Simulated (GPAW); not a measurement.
**NaCl: optical spectrum from first principles**

Aim: the dielectric function of NaCl, and the optical constants that follow from it. The cell comes from an older database entry, whose edges can differ from later determinations, mostly by under a per cent.

Main program and level: GPAW 26.7.0; DFT, LDA, plane-wave PAW (GPAW data sets), scalar-relativistic, RPA, optical limit.

The database entry behind the starting cell differs from later determinations by our own check (an axis about 0.4 % short against later determinations), so it need not match the best structure at ambient conditions.

## 1. Starting point

The structure is cubic, space group Fm-3m (No. 225). The conventional cell has a = 5.620 Å, b = 5.620 Å, c = 5.620 Å, α = 90.00°, β = 90.00°, γ = 90.00°. Nearest to Cl lie 6 Na at 2.81 Å. Na has 6 Cl at 2.81 Å nearest. Farther neighbours and most contacts between anions are not listed.

As a file:

```
Cl Na
1.0
     0.00000    2.81000    2.81000
     2.81000    0.00000    2.81000
     2.81000    2.81000    0.00000
Cl Na
1 1
Direct
  0.50000 0.50000 0.50000
  0.00000 0.00000 0.00000
```

## 2. Ground state

First the ground state: is it a metal or has it a gap?

This step: DFT, LDA, plane-wave PAW (GPAW data sets), scalar-relativistic, ground state (GPAW 26.7.0).

File gs.py:

```python
from ase import Atoms
from ase.dft.bandgap import bandgap
from gpaw import GPAW, PW, FermiDirac

atoms = Atoms(['Cl', 'Na'],
              cell=[[0.000000000000, 2.810000000000, 2.810000000000],
                    [2.810000000000, 0.000000000000, 2.810000000000],
                    [2.810000000000, 2.810000000000, 0.000000000000]],
              scaled_positions=[[0.500000000000, 0.500000000000, 0.500000000000],
                                [0.000000000000, 0.000000000000, 0.000000000000]],
              pbc=[True, True, True])
atoms.calc = GPAW(mode=PW(500), xc='LDA', kpts={'size': (7, 7, 7), 'gamma': True},
                  occupations=FermiDirac(0.05), maxiter=150, txt='gs.txt')
print('energy (eV)', atoms.get_potential_energy())
print('Fermi level (eV)', atoms.calc.get_fermi_level())
print('valence electrons', atoms.calc.get_number_of_electrons())
print('gap (eV)', bandgap(atoms.calc, output=None)[0])
print('direct gap (eV)', bandgap(atoms.calc, direct=True, output=None)[0])
atoms.calc.write('gs.gpw')
```

Started as:

```
$ OMP_NUM_THREADS=1 python gs.py
```

Numbers of over 12 decimals in the logs are rounded to 6 here.

The program printed:

```text
__  _  _
 | _ |_)|_||  |
 |__||  | ||/\| - 26.7.0

Versions:
  Python: 3.12.14
  ASE:    3.29.0
  Numpy:  2.5.5
  Scipy:  1.18.1
  Libxc:  7.0.0

Input parameters:
  mode=PW(ecut=500.0),
  kpts=MonkhorstPack(size=(7, 7, 7), gamma=True),
  maxiter=150,
  occupations=Occupations(name='fermi-dirac', width=0.05, fixmagmom=False),
  xc=XC(name='LDA')

Diagonalizing LCAO Hamiltonian
Converting LCAO to pw mode

                Cl

       Na

Atoms  # Å, Bohr magnetons
|   | symbol |        x |        y |        z |    initial magnetic moments |
| 0 |     Cl | 2.810000 | 2.810000 | 2.810000 | ( 0.0000,  0.0000,  0.0000) |
| 1 |     Na | 0.000000 | 0.000000 | 0.000000 | ( 0.0000,  0.0000,  0.0000) |

Unit cell  # Å
| periodic |        x |        y |        z |  lengths |    angles |
|      yes | 0.000000 | 2.810000 | 2.810000 | 3.973940 | 60.000000 |
|      yes | 2.810000 | 0.000000 | 2.810000 | 3.973940 | 60.000000 |
|      yes | 2.810000 | 2.810000 | 0.000000 | 3.973940 | 60.000000 |

Number of symmetries: 48
Symmetry operations  # r_c * U_cc + t_c -> r_c
|    | kind |            matrix            |
|  0 |  σ   |  1, 0, 0,  1, 0,-1,  1,-1, 0 |
|  1 |  C2  |  1, 0, 0,  1,-1, 0,  1, 0,-1 |
|  2 |  E   |  1, 0, 0,  0, 1, 0,  0, 0, 1 |
|  3 |  σ   |  1, 0, 0,  0, 0, 1,  0, 1, 0 |
|  4 |  C4  |  1, 0,-1,  1, 0, 0,  1,-1, 0 |
|  5 |  S6  |  1, 0,-1,  1,-1, 0,  1, 0, 0 |
|  6 |  σ   |  1, 0,-1,  0, 1,-1,  0, 0,-1 |
|  7 |  C3  |  1, 0,-1,  0, 0,-1,  0, 1,-1 |
|  8 |  S6  |  1,-1, 0,  1, 0, 0,  1, 0,-1 |
|  9 |  C4  |  1,-1, 0,  1, 0,-1,  1, 0, 0 |
| 10 |  C3  |  1,-1, 0,  0,-1, 1,  0,-1, 0 |
| 11 |  σ   |  1,-1, 0,  0,-1, 0,  0,-1, 1 |
| 12 |  σ   |  0, 1, 0,  1, 0, 0,  0, 0, 1 |
| 13 |  C4  |  0, 1, 0,  0, 1,-1, -1, 1, 0 |
| 14 |  C3  |  0, 1, 0,  0, 0, 1,  1, 0, 0 |
| 15 |  S6  |  0, 1, 0, -1, 1, 0,  0, 1,-1 |
| 16 |  C2  |  0, 1,-1,  1, 0,-1,  0, 0,-1 |
| 17 |  σ   |  0, 1,-1,  0, 1, 0, -1, 1, 0 |
| 18 |  S4  |  0, 1,-1,  0, 0,-1,  1, 0,-1 |
| 19 |  C4  |  0, 1,-1, -1, 1, 0,  0, 1, 0 |
| 20 |  C3  |  0, 0, 1,  1, 0, 0,  0, 1, 0 |
| 21 |  σ   |  0, 0, 1,  0, 1, 0,  1, 0, 0 |
| 22 |  S6  |  0, 0, 1,  0,-1, 1, -1, 0, 1 |
| 23 |  C4  |  0, 0, 1, -1, 0, 1,  0,-1, 1 |
| 24 |  S4  |  0, 0,-1,  1, 0,-1,  0, 1,-1 |
| 25 |  C3  |  0, 0,-1,  0, 1,-1,  1, 0,-1 |
| 26 |  C2  |  0, 0,-1,  0,-1, 0, -1, 0, 0 |
| 27 |  S6  |  0, 0,-1, -1, 0, 0,  0,-1, 0 |
| 28 |  S4  |  0,-1, 1,  1,-1, 0,  0,-1, 0 |
| 29 |  C4  |  0,-1, 1,  0, 0, 1, -1, 0, 1 |
| 30 |  C2  |  0,-1, 1,  0,-1, 0,  1,-1, 0 |
| 31 |  σ   |  0,-1, 1, -1, 0, 1,  0, 0, 1 |
| 32 |  C3  |  0,-1, 0,  1,-1, 0,  0,-1, 1 |
| 33 |  S6  |  0,-1, 0,  0, 0,-1, -1, 0, 0 |
| 34 |  S4  |  0,-1, 0,  0,-1, 1,  1,-1, 0 |
| 35 |  C2  |  0,-1, 0, -1, 0, 0,  0, 0,-1 |
| 36 |  C2  | -1, 1, 0,  0, 1, 0,  0, 1,-1 |
| 37 |  S6  | -1, 1, 0,  0, 1,-1,  0, 1, 0 |
| 38 |  S4  | -1, 1, 0, -1, 0, 1, -1, 0, 0 |
| 39 |  C3  | -1, 1, 0, -1, 0, 0, -1, 0, 1 |
| 40 |  S6  | -1, 0, 1,  0, 0, 1,  0,-1, 1 |
| 41 |  C2  | -1, 0, 1,  0,-1, 1,  0, 0, 1 |
| 42 |  C3  | -1, 0, 1, -1, 1, 0, -1, 0, 0 |
| 43 |  S4  | -1, 0, 1, -1, 0, 0, -1, 1, 0 |
| 44 |  C2  | -1, 0, 0,  0, 0,-1,  0,-1, 0 |
| 45 |  i   | -1, 0, 0,  0,-1, 0,  0, 0,-1 |
| 46 |  σ   | -1, 0, 0, -1, 1, 0, -1, 0, 1 |
| 47 |  C2  | -1, 0, 0, -1, 0, 1, -1, 1, 0 |

BZ-sampling:
  Number of BZ points: 343
  Number of IBZ points: 20

  Monkhorst-Pack size: [7, 7, 7]
  Monkhorst-Pack shift: [0, 0, 0]

K-points  # in reciprocal-cell coordinates
|     |                                coordinates |     weight |
|   0 | (  0.00000000,   0.00000000,   0.00000000) | 0.00291545 |
|   1 | (  0.14285714,   0.14285714,   0.00000000) | 0.01749271 |
|   2 | (  0.14285714,   0.14285714,   0.14285714) | 0.02332362 |
|   3 | (  0.28571429,   0.14285714,   0.14285714) | 0.03498542 |
|   4 | (  0.28571429,   0.28571429,   0.00000000) | 0.01749271 |
|   5 | (  0.28571429,   0.28571429,   0.14285714) | 0.06997085 |
|   6 | (  0.28571429,   0.28571429,   0.28571429) | 0.02332362 |
|   7 | (  0.42857143,  -0.28571429,  -0.28571429) | 0.03498542 |
|   8 | (  0.42857143,   0.28571429,  -0.42857143) | 0.13994169 |
|   9 | (  0.42857143,   0.28571429,  -0.28571429) | 0.06997085 |
| ... |                                            |            |
|  19 | (  0.42857143,   0.42857143,   0.42857143) | 0.02332362 |

Plane wave coefficients: 1143
Cutoff: 500.0 eV

Spin-components: 1 (collinear spins)
Bands:           11
Projectors:      10
Spin-degeneracy: 2
Datatype:        complex128

Parallelization:
  kpt:    1
  domain: 1
  band:   1

Density:
  Valence electrons: 14.0
  Components: 1
  Grid points: [21 21 21]
  Charge: 0.0  # |e|

Potential:
  Grid points: [21 21 21]

species:
  Cl:
    name:    Chlorine
    id:
    Z:       17.0
    valence: 7
    core:    10
    charge:  0.0  # [|e|]
    compensation charges:
      type: gauss
      rc: 0.25  # [Å]
      lmax: 2
    cutoffs:
      filter: 1.40  # [Å]
      core: 1.49  # [Å]
    projectors
    | kind |    occ | energy [eV] | rcut [Å] |
    |   3s |  2.000 |     -20.688 |    0.794 |
    |   3p |  5.000 |      -8.701 |    0.794 |
    |    s |        |       6.523 |    0.794 |
    |    p |        |      18.511 |    0.794 |
    |    d |        |       0.000 |    0.794 |

    Using partial waves for Cl as LCAO basis

  Na:
    name:    Sodium
    id:
    Z:       11.0
    valence: 7
    core:    4
    charge:  0.0  # [|e|]
    compensation charges:
      type: gauss
      rc: 0.37  # [Å]
      lmax: 2
    cutoffs:
      filter: 2.17  # [Å]
      core: 2.59  # [Å]
    projectors
    | kind |    occ | energy [eV] | rcut [Å] |
    |   3s |  1.000 |      -2.819 |    1.201 |
    |   2p |  6.000 |     -28.826 |    1.217 |
    |   3p |  0.000 |      -0.774 |    1.217 |
    |    s |        |      24.392 |    1.201 |
    |    d |        |       0.000 |    1.238 |

    Using partial waves for Na as LCAO basis

Reference energy: -16917.838178  # eV

eigensolver:
  PPCG
  Converge bands: occupied
  niter=2

density mixing:
  MSR1-Mixer
  Pratt-step length: 0.05
  Maximum mixing coefficient: 0.75
  Old densities: 10
  SVD Regularization: 0.005
  Good broyden scale: 1.0
  Trust region scale: 1.0
  Backstep threshold: 4.0
  History deletion threshold: 6.0
  Fourier metric: weight=20.0, sigma=0.015

occupation numbers:
  Fermi-Dirac:
    width: 0.0500  # eV

poisson solver:
  ecut: 4000.0  # eV

xc functional:
  name: None

convergence criteria:
- Maximum [total energy] change in last 3 cyles: 0.0005 eV / valence electron
- Maximum integral of absolute [dens]ity change: 0.0001 electrons / valence electron
- Maximum integral of absolute [eigenst]ate change: 4e-08 eV^2 / valence electron
maximum number of iterations: 150

SCF iterations
|iter     |      energy | eigst |  dens |
|iter:   1||   -7.447583 | -0.73 |       |
|iter:   2||   -7.431747 | -2.90 | -1.36 |
|iter:   3||   -7.363689 | -2.23 | -1.39 |
|iter:   4||   -7.363668 | -3.94 | -1.93 |
|iter:   5||   -7.363704c| -4.75 | -2.45 |
|iter:   6||   -7.363708c| -6.18 | -3.45 |
|iter:   7||   -7.363708c| -7.40c| -3.93 |
|iter:   8||   -7.363708c| -7.69c| -4.94c|

Converged in 8 steps
SCF loop duration: 4.142 s (0.518 s/step)
Energy contributions relative to reference atoms: (reference = -16917.838178)

Energy contributions:
  Kinetic:           6.442524
  Coulomb:          -6.772212
  Zero:             -0.027191
  External:          0.000000
  Xc:               -7.006829
  Entropy:          -0.000000
  Spinorbit:         0.000000
  ----------------------------
  Free energy:      -7.363708
  Extrapolated:     -7.363708

dipole moment: (-5.290378, -5.290378, -5.290378)  # |e|*Ang

Fermi level: 1.297
Eigenvalues  # (at kpt = [0.000, 0.000, 0.000])
| band index |      eig [eV] | occ [0-2] |
|          0 |       -21.477 |     2.000 |
|          1 |       -21.477 |     2.000 |
|          2 |       -21.477 |     2.000 |
|          3 |       -13.331 |     2.000 |
|          4 |        -0.704 |     2.000 |
|          5 |        -0.704 |     2.000 |
|          6 |        -0.704 |     2.000 |
|          7 |         4.035 |     0.000 |
|          8 |        16.120 |     0.000 |
|          9 |        16.120 |     0.000 |
|         10 |        16.120 |     0.000 |

Gap: 4.739 eV
Transition (v -> c):
  (s=0, k=0, n=6, [0.00, 0.00, 0.00]) -> (s=0, k=0, n=7, [0.00, 0.00, 0.00])
No difference between direct/indirect transitions

--- standard output ---
energy (eV) -7.363708
Fermi level (eV) 1.296952
valence electrons 14.0
gap (eV) 4.739127
direct gap (eV) 4.739127
```

Wall time 5.6 s (1 thread of Arm Neoverse V1, shared host); peak memory 0.13 GiB.

Numbers from this step:

```
energy                 : -7.364 eV
Fermi energy           : 1.297 eV
gap on the k-mesh      : 4.739 eV
direct gap on the mesh : 4.739 eV
electrons              : 14
```

There is a gap, 4.74 eV on this mesh (points off the mesh can give less), so no carriers' term is needed.

## 3. Bands for the response

At the fixed density, many empty bands are solved on the mesh of the response, since the spectrum sums over them.

This step: DFT, LDA, plane-wave PAW (GPAW data sets), scalar-relativistic, bands at fixed density (GPAW 26.7.0).

File nscf.py:

```python
from ase.dft.bandgap import bandgap
from gpaw import GPAW, FermiDirac

calc = GPAW('gs.gpw').fixed_density(kpts={'size': (16, 16, 16), 'gamma': True}, nbands=37, convergence={'bands': 31},
                                    occupations=FermiDirac(0.001), txt='nscf.txt')
print('gap (eV)', bandgap(calc, output=None)[0])
print('direct gap (eV)', bandgap(calc, direct=True, output=None)[0])
print('top band over the Fermi level (eV)', min(calc.get_eigenvalues(kpt=k)[30] for k in range(len(calc.get_ibz_k_points()))) - calc.get_fermi_level())
calc.write('full.gpw', mode='all')
```

Started as:

```
$ OMP_NUM_THREADS=1 python nscf.py
```

The program printed:

```text
Diagonalizing LCAO Hamiltonian
Converting LCAO to pw mode
convergence criteria:
- Maximum integral of absolute [eigenst]ate change: 4e-08 eV^2 / valence electron
maximum number of iterations: 150

SCF iterations
|iter     |      energy | eigst |  dens |
|iter:   1||             | +3.50 |       |
|iter:   2||             | +1.90 |       |
|iter:   3||             | +0.13 |       |
|iter:   4||             | -0.98 |       |
|iter:   5||             | -2.26 |       |
|iter:   6||             | -3.37 |       |
|iter:   7||             | -4.42 |       |
|iter:   8||             | -5.45 |       |
|iter:   9||             | -6.15 |       |
|iter:  10||             | -6.80 |       |
|iter:  11||             | -7.44c|       |
SCF steps: 11
  __  _  _
 | _ |_)|_||  |
 |__||  | ||/\| - 26.7.0

Versions:
  Python: 3.12.14
  ASE:    3.29.0
  Numpy:  2.5.5
  Scipy:  1.18.1
  Libxc:  7.0.0

Input parameters:
  mode=PW(ecut=500.0),
  convergence={'bands': 31},
  gpts=array([21, 21, 21]),
  kpts=MonkhorstPack(size=(16, 16, 16), gamma=True),
  maxiter=150,
  nbands=37,
  occupations=Occupations(name='fermi-dirac', width=0.001, fixmagmom=False),
  parallel={},
  xc=XC(name='LDA')

--- standard output ---
gap (eV) 4.739127
direct gap (eV) 4.739127
top band over the Fermi level (eV) 30.948696
```

Elapsed: 2.2 min, on 1 thread; peak memory 0.27 GiB.

(Part 1 of 2 ends here.)

[Machine, clock and banner lines and Python warnings are left out of the logs.]

[Logs are printed without paths, hosts, clocks, repeated set-up lines and the standing remarks that a program may print on its own settings, such as how far it seeks lower states.]

[Hosts, paths, dates, database ids (printed as entryN), source tags and the programs' standing remarks are cut or masked in the printed files.]
